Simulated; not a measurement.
Consider BaFeO3 (cubic perovskite) (Pm-3m).

The structure is cubic, space group Pm-3m (No. 221). The conventional cell has a = 3.794 Å, b = 3.794 Å, c = 3.794 Å, α = 90.00°, β = 90.00°, γ = 90.00°. Nearest to Ba lie 12 O at 2.68 Å. Nearest to Fe lie 6 O at 1.90 Å. O has 2 Fe at 1.90 Å and 4 Ba at 2.68 Å nearest. Farther neighbours and most contacts between anions are not listed.

```
Ba Fe O
1.0
     0.00000   -3.79439    0.00000
     0.00000    0.00000    3.79439
    -3.79439    0.00000    0.00000
Ba Fe O
1 1 3
Direct
  0.00000 0.00000 0.00000
  0.50000 0.50000 0.50000
  0.50000 0.50000 0.00000
  0.50000 0.00000 0.50000
  0.00000 0.50000 0.50000
```

The structure was relaxed with LDA. The structure type comes from a generator and need not be one that this composition takes. The structure was generated from a model, not taken from a measurement. The runs that relaxed it are not among those shown. The program's search for lower electronic states was switched off, so nothing shows that the state found is the lowest. Spin-orbit coupling is left out unless a run names it. PAW set soft_2, made with PBE.

A constrained-RPA run (non-magnetic LDA; Fe d + anion p, bands v11 to c3, 4×4×4 mesh, medium accuracy) builds 14 functions on bands 11 eV wide, with 22.0 electrons in the window. The bare on-site interaction is 24.4 eV and the bare J 0.86 eV.

Estimate U, U′ and J.

On the Fe d shell, U = 10.49 eV (43 % of the bare value), U′ = 9.05 eV, J = 0.72 eV.

The parent state is non-magnetic and the interaction static (zero frequency); U depends on the window and the orbitals, so it belongs to this model alone. A window that holds the anion p bands defines a model with explicit ligands; its U belongs to that model and is not the U of DFT+U.

Measured cost: 3.3 min on 4 threads of Arm Neoverse V2, shared host (SCF and constrained RPA, LDA, BaFeO3, 5 atoms, k-mesh 6×6×6, cutoff 420 eV, screening k-mesh 4×4×4).

[Paths, hosts, dates, memory and timing lines, banners, echoed tables and standing remarks are left out of the program output.]

[Logs are printed without paths, hosts, clocks, repeated set-up lines and the standing remarks that a program may print on its own settings, such as how far it seeks lower states.]

[Runs of the session that timed out or met a known fault of the program may be left out.]

[Hosts, paths, dates, database ids (printed as entryN), source tags and the programs' standing remarks are cut or masked in the printed files.]
